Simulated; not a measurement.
# I on W(100): change of the work function

Wanted: Δφ(θ) for I/W(100), starting from the hollow site.

Program: an electronic-structure code. Level of theory: plane-wave DFT, PBE, built-in PAW. Results are calculated unless marked as measured.

### Step 1. The starting structure

The cell holds 5 atoms: 5 W. Cell: a = 3.160 Å, b = 3.160 Å, c = 24.320 Å, α = 90.0°, β = 90.0°, γ = 90.0°. Vacuum lies along c.

### Step 2. The clean slab

The bare slab comes first, as the zero from which every change is counted. The two lowest layers are held at bulk places and the upper ones relax. The dipole correction removes the false field that a one-sided slab makes across the periodic vacuum, so each face gets a flat vacuum level of its own.

The input, input.yaml:

```yaml
crystal:
  lattice:
    - [3.16, 0.0, 0.0]
    - [0.0, 3.16, 0.0]
    - [0.0, 0.0, 24.32]
  atoms:
    - { symbol: W, position: [0.0, 0.0, 0.3700657895] }
    - { symbol: W, position: [0.5, 0.5, 0.4350328947] }
    - { symbol: W, position: [0.0, 0.0, 0.5] }
    - { symbol: W, position: [0.5, 0.5, 0.5649671053] }
    - { symbol: W, position: [0.0, 0.0, 0.6299342105] }
kpoints:
  mp_grid: { grid: [12, 12, 1] }
hamiltonian:
  xc: pbe
scf:
  occupations: { method: fermi_dirac, width: 0.1 }
  convergence: { dr2_threshold: 1.0e-08 }
efield:
  axis: 3
  dipole_correction: true
  ramp_position: 0.97
  ramp_width: 0.06
relax:
  f_tol: 0.02
  max_steps: 60
  constraints: [{ sites: [0, 1] }]
output:
  write_potential: true
  write_density: true
  volumetric_format: npy
```

On the command line:

```
> dft run input.yaml --threads 4 --pin off --max-ram 6144MiB --backend cpu --events-out ev --progress --plain --runs-dir out
```

Numbers of over 12 decimals in the logs are rounded to 6 here.

What it wrote:

```text
Engine: dft, aarch64-unknown-linux-gnu
Pseudopotentials: kind: paw
Pseudopotential: W, paw, valence charge 14, recommended cutoff 420 eV (normal), W.paw
Functional definition: PBE
  parameter kappa = 0.804
  parameter beta = 0.066725
  exchange = pbe_x(kappa = kappa, mu = beta*pi^2/3)
  correlation = pbe_c(beta = beta)
Crystal: 5 atoms, lattice volume = 242.850 Å³
Basis set: ecut = 420 eV, 4785 PW (Γ), exchange–correlation on 48×48×360 points (8 copies of the dense FFT grid, shifted against one another)
Bands: 42, of which v1, the nominal top of the filled ones, is band 35 counted from 1 (34 counted from 0)
Symmetry: 8 space group operations
k-points: 28 of 144
Non-local potential: W, projectors of the file, l = 0: 3, l = 1: 2, l = 2: 2, l = 3: 1
PAW form: soft (Blöchl's): semilocal exchange-correlation on the pseudo side does not see the compensation charge
PAW one-centre angular grid: W, 590 points (default); XC on 64 Gauss nodes
Initial density: superposition of atomic densities (neutral atoms: chi_scale 0, normalization atom), corrected by the library's trained network
Initial wavefunctions: pseudopotential atomic-orbital guess
Functional: x = pbe(κ = 0.804, μ = 0.219515), c = pbe(β = 0.066725)
SCF iter   1: F=—  HF=-51918.951096 eV  |F-HF|=—  |Δ(HF+E_count)|=         —  Δρ=5.95e-3  dr2=2.55e-1  ethr=1.77e-3  p=0.000 e·Å  D=6.81e-15 V/Å  ΔV_dip=-0.00 eV  dr2_dipole=1.36e-7  V_vac-E_F(+/−)=4.35/4.35 eV  ⟨swp⟩=8.6  Hψ=5700  notcnv=0
efield: sawtooth ramp at fractional position 0.9700 (set: `efield.ramp_position`, or a place that a band, a saddle search or an elastic batch's reference lends), width 0.0600; the density the first Hamiltonian is built on has a dipole p = 0.000 e·Å; the dipole correction subtracts the counter field D = 6.81e-15 V/Å, which shifts the + side's vacuum level by -0.00 eV against the − side's; the planar-averaged density in the ramp window peaks in size at 1.3e-5 e/Å³
preconditioner: auto → LDOS  [metal: Δε(μ)=0.012 eV  Ē_g=4.218 eV  σ=0.100 eV  W_gap=0.03  n_scr=44 (ndim 8)  ℏωp=13.1 eV  f_vac=0.578  D(μ)=6.08/eV (n_scr^D=36)  β→1.0]
SCF iter   2: F=—  HF=-51918.934199 eV  |F-HF|=—  |Δ(HF+E_count)|=   1.69e-2  Δρ=4.40e-3  dr2=1.09e-1  ethr=3.64e-4  p=0.000 e·Å  D=4.17e-6 V/Å  ΔV_dip=-0.00 eV  dr2_dipole=3.08e-7  V_vac-E_F(+/−)=4.26/4.26 eV  ⟨swp⟩=2.3  Hψ=2028  notcnv=0
SCF iter   3: F=—  HF=-51918.923002 eV  |F-HF|=—  |Δ(HF+E_count)|=   1.12e-2  Δρ=1.09e-3  dr2=7.42e-3  ethr=1.56e-4  p=0.000 e·Å  D=2.29e-6 V/Å  ΔV_dip=-0.00 eV  dr2_dipole=1.82e-8  V_vac-E_F(+/−)=4.26/4.26 eV  ⟨swp⟩=2.0  Hψ=1782  notcnv=0
SCF iter   4: F=—  HF=-51918.923165 eV  |F-HF|=—  |Δ(HF+E_count)|=   1.63e-4  Δρ=3.17e-4  dr2=3.30e-4  ethr=1.06e-5  p=0.000 e·Å  D=1.72e-6 V/Å  ΔV_dip=-0.00 eV  dr2_dipole=1.10e-9  V_vac-E_F(+/−)=4.24/4.24 eV  ⟨swp⟩=2.3  Hψ=1596  notcnv=0
SCF iter   5: F=—  HF=-51918.923261 eV  |F-HF|=—  |Δ(HF+E_count)|=   9.64e-5  Δρ=1.24e-4  dr2=3.15e-5  ethr=4.72e-7  p=0.000 e·Å  D=1.00e-6 V/Å  ΔV_dip=-0.00 eV  dr2_dipole=1.38e-10  V_vac-E_F(+/−)=4.23/4.23 eV  ⟨swp⟩=3.1  Hψ=2006  notcnv=0
SCF iter   6: F=—  HF=-51918.923293 eV  |F-HF|=—  |Δ(HF+E_count)|=   3.16e-5  Δρ=4.17e-5  dr2=4.78e-6  ethr=4.50e-8  p=0.000 e·Å  D=1.96e-7 V/Å  ΔV_dip=-0.00 eV  dr2_dipole=5.97e-16  V_vac-E_F(+/−)=4.23/4.23 eV  ⟨swp⟩=2.6  Hψ=2033  notcnv=0
SCF iter   7: F=—  HF=-51918.923579 eV  |F-HF|=—  |Δ(HF+E_count)|=   2.87e-4  Δρ=1.09e-5  dr2=2.41e-7  ethr=6.83e-9  p=0.000 e·Å  D=5.72e-8 V/Å  ΔV_dip=-0.00 eV  dr2_dipole=9.73e-12  V_vac-E_F(+/−)=4.23/4.23 eV  ⟨swp⟩=3.0  Hψ=2273  notcnv=0
SCF iter   8: F=—  HF=-51918.923580 eV  |F-HF|=—  |Δ(HF+E_count)|=   8.23e-7  Δρ=2.94e-6  dr2=3.54e-8  ethr=3.44e-10  p=-0.000 e·Å  D=-2.19e-9 V/Å  ΔV_dip=0.00 eV  dr2_dipole=1.09e-13  V_vac-E_F(+/−)=4.23/4.23 eV  ⟨swp⟩=3.1  Hψ=2343  notcnv=0
SCF iter   9: F=-51918.923580 eV  HF=-51918.923580 eV  |F-HF|=8.37e-9  |Δ(HF+E_count)|=   5.98e-8  Δρ=8.67e-7  dr2=5.35e-9  ethr=1.43e-11  p=-0.000 e·Å  D=-1.94e-8 V/Å  ΔV_dip=0.00 eV  dr2_dipole=1.47e-12  V_vac-E_F(+/−)=4.23/4.23 eV  ⟨swp⟩=11.4  Hψ=8999  notcnv=0
SCF 1 converged in 9 iterations: F = -51918.923580 eV  dr2 = 5.35e-9
  greatest PAW one-centre occupation: 1.000 electrons in one spin orbital (limit 2), on the W atom at site 0 (counted from 0), in its partial waves of l = 0
relax step   1: F+E_penalty+E_count = -51918.92358024 eV  Δ(F+E_penalty+E_count) = +0.000e0 eV  max|allowed force component| = 1.592e0 eV/Å  Δτ_max = 0.0000 Å  (9 SCF iters, accepted)
Initial density: handed on by an earlier stage of this run
Initial wavefunctions: those handed on with the density
SCF iter   1: F=—  HF=-51918.860680 eV  |F-HF|=—  |Δ(HF+E_count)|=         —  Δρ=1.54e-2  dr2=6.16e0  ethr=3.10e-3  p=-0.000 e·Å  D=-1.58e-7 V/Å  ΔV_dip=0.00 eV  dr2_dipole=1.87e0  V_vac-E_F(+/−)=4.30/4.30 eV  ⟨swp⟩=6.5  Hψ=3751  notcnv=0
efield: sawtooth ramp at fractional position 0.9700 (set: `efield.ramp_position`, or a place that a band, a saddle search or an elastic batch's reference lends), width 0.0600; the density the first Hamiltonian is built on has a dipole p = -0.000 e·Å; the dipole correction subtracts the counter field D = -1.58e-7 V/Å, which shifts the + side's vacuum level by +0.00 eV against the − side's; the planar-averaged density in the ramp window peaks in size at 1.5e-6 e/Å³
preconditioner: auto → LDOS  [metal: Δε(μ)=0.006 eV  Ē_g=4.379 eV  σ=0.100 eV  W_gap=0.01  n_scr=44 (ndim 8)  ℏωp=13.1 eV  f_vac=0.587  D(μ)=5.24/eV (n_scr^D=14)  β→1.0]
SCF iter   2: F=—  HF=-51918.713984 eV  |F-HF|=—  |Δ(HF+E_count)|=   1.47e-1  Δρ=5.16e-3  dr2=4.47e-1  ethr=3.10e-3  p=0.010 e·Å  D=7.11e-3 V/Å  ΔV_dip=-0.17 eV  dr2_dipole=4.53e-2  V_vac-E_F(+/−)=4.02/4.20 eV  ⟨swp⟩=2.5  Hψ=1825  notcnv=0
SCF iter   3: F=—  HF=-51918.691290 eV  |F-HF|=—  |Δ(HF+E_count)|=   2.27e-2  Δρ=2.17e-3  dr2=7.74e-2  ethr=6.38e-4  p=0.001 e·Å  D=9.34e-4 V/Å  ΔV_dip=-0.02 eV  dr2_dipole=4.37e-3  V_vac-E_F(+/−)=4.21/4.23 eV  ⟨swp⟩=2.5  Hψ=1825  notcnv=0
SCF iter   4: F=—  HF=-51918.684666 eV  |F-HF|=—  |Δ(HF+E_count)|=   6.62e-3  Δρ=4.62e-4  dr2=2.96e-3  ethr=1.11e-4  p=0.004 e·Å  D=2.87e-3 V/Å  ΔV_dip=-0.07 eV  dr2_dipole=7.96e-4  V_vac-E_F(+/−)=4.16/4.23 eV  ⟨swp⟩=2.2  Hψ=1741  notcnv=0
SCF iter   5: F=—  HF=-51918.684365 eV  |F-HF|=—  |Δ(HF+E_count)|=   3.01e-4  Δρ=1.49e-4  dr2=1.60e-4  ethr=4.23e-6  p=0.004 e·Å  D=3.15e-3 V/Å  ΔV_dip=-0.08 eV  dr2_dipole=3.00e-6  V_vac-E_F(+/−)=4.15/4.23 eV  ⟨swp⟩=2.4  Hψ=1933  notcnv=0
[...]
SCF iter   6: F=—  HF=-51919.034438 eV  |F-HF|=—  |Δ(HF+E_count)|=   2.45e-6  Δρ=3.86e-5  dr2=9.60e-6  ethr=8.13e-8  p=0.007 e·Å  D=5.01e-3 V/Å  ΔV_dip=-0.12 eV  dr2_dipole=2.38e-6  V_vac-E_F(+/−)=4.13/4.25 eV  ⟨swp⟩=2.0  Hψ=1754  notcnv=0
SCF iter   7: F=—  HF=-51919.034732 eV  |F-HF|=—  |Δ(HF+E_count)|=   2.94e-4  Δρ=1.68e-5  dr2=1.14e-6  ethr=1.37e-8  p=0.006 e·Å  D=4.83e-3 V/Å  ΔV_dip=-0.12 eV  dr2_dipole=2.79e-7  V_vac-E_F(+/−)=4.13/4.25 eV  ⟨swp⟩=2.3  Hψ=1674  notcnv=0
SCF iter   8: F=—  HF=-51919.034732 eV  |F-HF|=—  |Δ(HF+E_count)|=   3.20e-7  Δρ=6.21e-6  dr2=1.03e-7  ethr=1.62e-9  p=0.006 e·Å  D=4.79e-3 V/Å  ΔV_dip=-0.12 eV  dr2_dipole=1.66e-10  V_vac-E_F(+/−)=4.13/4.25 eV  ⟨swp⟩=2.5  Hψ=1992  notcnv=0
SCF iter   9: F=—  HF=-51919.034733 eV  |F-HF|=—  |Δ(HF+E_count)|=   1.32e-7  Δρ=2.55e-6  dr2=3.68e-8  ethr=1.43e-11  p=0.006 e·Å  D=4.77e-3 V/Å  ΔV_dip=-0.12 eV  dr2_dipole=6.24e-10  V_vac-E_F(+/−)=4.13/4.25 eV  ⟨swp⟩=12.2  Hψ=9836  notcnv=0
SCF iter  10: F=-51919.034733 eV  HF=-51919.034733 eV  |F-HF|=8.15e-9  |Δ(HF+E_count)|=   8.21e-9  Δρ=7.82e-7  dr2=2.91e-9  ethr=1.43e-11  p=0.006 e·Å  D=4.77e-3 V/Å  ΔV_dip=-0.12 eV  dr2_dipole=2.47e-11  V_vac-E_F(+/−)=4.13/4.25 eV  ⟨swp⟩=9.2  Hψ=8766  notcnv=0
SCF 3 converged in 10 iterations: F = -51919.034733 eV  dr2 = 2.91e-9
relax step   3: F+E_penalty+E_count = -51919.03473260 eV  Δ(F+E_penalty+E_count) = -1.112e-1 eV  max|allowed force component| = 2.016e-1 eV/Å  Δτ_max = 0.0990 Å  (10 SCF iters, accepted)
SCF iter   1: F=—  HF=-51919.036582 eV  |F-HF|=—  |Δ(HF+E_count)|=         —  Δρ=7.31e-4  dr2=7.74e-3  ethr=3.62e-4  p=0.006 e·Å  D=4.77e-3 V/Å  ΔV_dip=-0.12 eV  dr2_dipole=1.41e-3  V_vac-E_F(+/−)=4.13/4.25 eV  ⟨swp⟩=1.9  Hψ=1723  notcnv=0
efield: sawtooth ramp at fractional position 0.9700 (set: `efield.ramp_position`, or a place that a band, a saddle search or an elastic batch's reference lends), width 0.0600; the density the first Hamiltonian is built on has a dipole p = 0.006 e·Å; the dipole correction subtracts the counter field D = 4.77e-3 V/Å, which shifts the + side's vacuum level by -0.12 eV against the − side's; the planar-averaged density in the ramp window peaks in size at 2.1e-6 e/Å³
preconditioner: auto → LDOS  [metal: Δε(μ)=0.017 eV  Ē_g=4.256 eV  σ=0.100 eV  W_gap=0.04  n_scr=44 (ndim 8)  ℏωp=13.1 eV  f_vac=0.581  D(μ)=6.09/eV (n_scr^D=36)  β→1.0]
SCF iter   2: F=—  HF=-51919.036463 eV  |F-HF|=—  |Δ(HF+E_count)|=   1.19e-4  Δρ=4.41e-4  dr2=2.28e-3  ethr=1.11e-5  p=0.006 e·Å  D=4.44e-3 V/Å  ΔV_dip=-0.11 eV  dr2_dipole=2.62e-5  V_vac-E_F(+/−)=4.14/4.25 eV  ⟨swp⟩=2.0  Hψ=1771  notcnv=0
SCF iter   3: F=—  HF=-51919.036284 eV  |F-HF|=—  |Δ(HF+E_count)|=   1.79e-4  Δρ=1.27e-4  dr2=1.73e-4  ethr=3.26e-6  p=0.006 e·Å  D=4.65e-3 V/Å  ΔV_dip=-0.11 eV  dr2_dipole=2.42e-8  V_vac-E_F(+/−)=4.14/4.25 eV  ⟨swp⟩=2.1  Hψ=1634  notcnv=0
SCF iter   4: F=—  HF=-51919.036259 eV  |F-HF|=—  |Δ(HF+E_count)|=   2.49e-5  Δρ=2.81e-5  dr2=2.75e-6  ethr=2.47e-7  p=0.006 e·Å  D=4.59e-3 V/Å  ΔV_dip=-0.11 eV  dr2_dipole=2.07e-8  V_vac-E_F(+/−)=4.14/4.25 eV  ⟨swp⟩=3.1  Hψ=1945  notcnv=0
SCF iter   5: F=—  HF=-51919.036537 eV  |F-HF|=—  |Δ(HF+E_count)|=   2.78e-4  Δρ=1.20e-5  dr2=5.50e-7  ethr=3.93e-9  p=0.006 e·Å  D=4.56e-3 V/Å  ΔV_dip=-0.11 eV  dr2_dipole=7.15e-9  V_vac-E_F(+/−)=4.14/4.25 eV  ⟨swp⟩=2.9  Hψ=2276  notcnv=0
SCF iter   6: F=—  HF=-51919.036538 eV  |F-HF|=—  |Δ(HF+E_count)|=   4.48e-7  Δρ=5.04e-6  dr2=1.34e-7  ethr=7.85e-10  p=0.006 e·Å  D=4.56e-3 V/Å  ΔV_dip=-0.11 eV  dr2_dipole=2.24e-9  V_vac-E_F(+/−)=4.14/4.25 eV  ⟨swp⟩=2.3  Hψ=1805  notcnv=0
SCF iter   7: F=—  HF=-51919.036538 eV  |F-HF|=—  |Δ(HF+E_count)|=   1.56e-7  Δρ=1.69e-6  dr2=1.86e-8  ethr=1.91e-10  p=0.006 e·Å  D=4.56e-3 V/Å  ΔV_dip=-0.11 eV  dr2_dipole=2.72e-10  V_vac-E_F(+/−)=4.14/4.25 eV  ⟨swp⟩=2.4  Hψ=1669  notcnv=0
SCF iter   8: F=-51919.036538 eV  HF=-51919.036538 eV  |F-HF|=9.17e-10  |Δ(HF+E_count)|=   2.06e-8  Δρ=2.85e-7  dr2=4.76e-10  ethr=1.43e-11  p=0.006 e·Å  D=4.56e-3 V/Å  ΔV_dip=-0.11 eV  dr2_dipole=4.89e-11  V_vac-E_F(+/−)=4.14/4.25 eV  ⟨swp⟩=11.2  Hψ=8810  notcnv=0
SCF 4 converged in 8 iterations: F = -51919.036538 eV  dr2 = 4.76e-10
relax step   4: F+E_penalty+E_count = -51919.03653794 eV  Δ(F+E_penalty+E_count) = -1.805e-3 eV  max|allowed force component| = 1.013e-2 eV/Å  Δτ_max = 0.0132 Å  (8 SCF iters, accepted)
NSCF: frozen V_eff on 28 k-points
the band table was solved once a step of the walk had ended and its energy, with any forces and stress, was formed, with the checks that follow a solve (5706 applications of the Hamiltonian). They found nothing against the state; the energy, forces and stress were not computed again (output.eigenvalues in the input reference)
WARN: The output density's exchange-correlation potential varies sharply where the density is thin. Do not read a vacuum level from v_tot or v_xc, or from such a field of the output density. On a cell that repeats whose density bears no net charge and no dipole along the vacuum's axis use v_es (v_loc + v_h of the components); under efield.dipole_correction with no amplitude use v_es + v_field, which holds any externa [...]
SCF converged after 8 iterations
Free energy (F): -51919.036538 eV
Harris-Foulkes:  -51919.036538 eV  (|F-HF|=9.17e-10)
Internal energy: -51918.841452 eV  (E = F + TS)
E sigma→0 (E₀):  -51918.938995 eV
Entropy (-TS):   -0.195086 eV (-39.017 meV/atom)
Fermi energy:    4.625999 eV
Dipole field:    D = 0.004553 V/Å  (p = 0.006111 e·Å, saw-weighted, corrected)
Work function:   Φ+ = 4.1402 eV   Φ− = 4.2509 eV
Levels:          The Fermi level and band energies are counted from a zero that moves with the ramp; work functions are not
--- Per-component energies (eV) ---
  E_band       = -1645.874117
  E_kinetic    = 2239.392053
  E_local      = -86026.431704  (includes V_loc(G=0)·N_el)
  E_nonlocal   = 8.030762
  E_hartree    = 41971.393780
  E_xc         = -1327.462600
  E_vxc        = -1184.410986  (∫ρ·V_xc dr)
  E_paw        = -42812.968297  (= ΣΔE_a)
  E_vpaw       = -625.239658  (= ΣTr[D̂ρ^β])
  E_aug_tail   = -0.000292  (compensation charges beyond the density's cutoff)
  E_efield     = 0.000014  (sawtooth field / dipole correction)
  E_vefield    = 0.001484  (∫n·V_field dr)
  E_ewald      = 34029.204834
  E_smearing   = -0.195086  (= −TS)
  E_closure    = -0.000000  (closes the sum)
  Σ components = -51919.036538   (vs F -51919.036538, Δ=0.00e0)
--- Forces (eV/Å), atoms counted from 1 ---
  atom   1  W      0.00000000    -0.00000000     1.17619827
  atom   2  W     -0.00000000     0.00000000    -1.16365842
  atom   3  W      0.00000000     0.00000000     0.00643896
  atom   4  W     -0.00000000     0.00000000    -0.00883341
  atom   5  W     -0.00000000     0.00000000    -0.01013391
  max |Σ_I F_I| component: 1.15e-5 eV/Å
--- Band table (eV; the first three rows and the last of 28) ---
  k-point 0: bands = [... 31 lower, 3.9668, 3.9668, 4.2629, 4.3964, 4.5526, 4.7209, 4.7256, 4.7256, ... 3 higher]
  k-point 1: bands = [... 31 lower, 3.9951, 4.0760, 4.0848, 4.3099, 4.4402, 4.6657, 5.2346, 5.2855, ... 3 higher]
  k-point 2: bands = [... 31 lower, 3.8308, 3.8974, 3.9275, 4.0569, 4.7980, 5.0730, 5.4757, 5.6383, ... 3 higher]
  k-point 27: bands = [... 31 lower, 3.6812, 3.6812, 6.3929, 6.3929, 6.4506, 6.5904, 7.0051, 7.0051, ... 3 higher]
--- Relaxed structure (4 steps of the walk, 3 accepted, 0 SCFs on fresh bases) ---
  F+E_penalty+E_count = -51919.03653794 eV   max|allowed force component| = 1.013e-2 eV/Å
  atoms:
    - { symbol: W, position: [0.0, 0.0, 0.3700657895] }
    - { symbol: W, position: [0.500000, 0.500000, 0.435033] }
    - { symbol: W, position: [0, 0, 0.499966] }
    - { symbol: W, position: [0.500000, 0.500000, 0.567590] }
    - { symbol: W, position: [-5.274927382685451e-18, 0, 0.626407] }
```

Wall time 27 s (4 threads of Arm Neoverse V2, shared host); peak memory 0.57 GiB; 1.7 min of CPU time.

The steps of the relaxation:

```tsv
step	energy less that of the first step (eV)	largest force component (eV/Å)
1	0.0000	1.5923
2	0.2389	2.9711
3	-0.1112	0.2016
4	-0.1130	0.0101
```

Relaxation step 2 was tried and not accepted.

Forces are held to the 8 operations that the run works with; a distortion that breaks them can't arise in this run.

The atoms that moved most (Å):

```tsv
atom	dx	dy	dz	length
W5	0.000	0.000	-0.086	0.086
W4	0.000	0.000	0.064	0.064
```

Final coordinates:

```cif
data_structure
_symmetry_space_group_name_H-M 'P 1'
_symmetry_Int_Tables_number 1
_cell_length_a 3.1600
_cell_length_b 3.1600
_cell_length_c 24.3200
_cell_angle_alpha 90.000
_cell_angle_beta 90.000
_cell_angle_gamma 90.000
_cell_volume 242.85
loop_
_atom_site_label
_atom_site_type_symbol
_atom_site_fract_x
_atom_site_fract_y
_atom_site_fract_z
_atom_site_occupancy
W1 W 0.00000 0.00000 0.37007 1
W2 W 0.50000 0.50000 0.43503 1
W3 W 0.00000 0.00000 0.49997 1
W4 W 0.50000 0.50000 0.56759 1
W5 W 0.00000 0.00000 0.62641 1
```

Numbers from this step:

| Quantity | Value |
| --- | --- |
| energy at zero smearing | -51918.9390 eV |
| work function, upper face | 4.140 eV |
| work function, lower face | 4.251 eV |
| dipole along the normal | 0.006111 e·Å |
| step between the vacuum levels | -0.1107 eV |

Running mean over 1.58 Å of the planar mean; the ramp of the sawtooth is left out. Electron's electrostatic potential energy less the Fermi level against z:

z (Å), electron's electrostatic potential energy less the Fermi level (eV) and a bar from the least value:
```
      3.0        4.3 ##############################
      3.5        4.3 ##############################
      4.0        4.3 ##############################
      4.5        4.2 ##############################
      5.0        4.2 ##############################
      5.5        4.2 ##############################
      6.0        4.2 ##############################
      6.5        4.0 ##############################
      7.0        3.4 #############################
      7.5        1.7 ##########################
      8.0       -2.6 ###################
      8.5       -8.0 ##########
      9.0      -11.3 ####
      9.5      -12.2 ###
     10.0      -12.4 ###
     10.5      -12.5 ##
     11.0      -12.6 ##
     11.5      -12.7 ##
     12.0      -12.6 ##
     12.5      -12.2 ###
     13.0      -12.0 ###
     13.5      -12.4 ##
     14.0      -13.4 #
     14.5      -13.9 
     15.0      -13.0 #
     15.5      -10.2 ######
     16.0       -5.2 ##############
     16.5        0.0 #######################
     17.0        2.8 ############################
     17.5        3.7 #############################
     18.0        4.0 ##############################
     18.5        4.1 ##############################
     19.0        4.1 ##############################
     19.5        4.1 ##############################
     20.0        4.1 ##############################
     20.5        4.1 ##############################
     21.0        4.1 ##############################
```

The relaxation took 4 steps and lowered the energy by 0.11 eV; the largest force on the free atoms ends at 0.010 eV/Å.

The work function of the upper face is 4.14 eV.

(Continued in part 2 of 3.)

[Logs are printed without paths, hosts, clocks, repeated set-up lines and the standing remarks that a program may print on its own settings, such as how far it seeks lower states.]

[Hosts, paths, dates, database ids (printed as entryN), source tags and the programs' standing remarks are cut or masked in the printed files.]

[Maps of the electrostatic potential energy from the program leave out the sawtooth potential of an applied field or a dipole correction, so their vacuum need not be flat; planar profiles and work functions include it.]
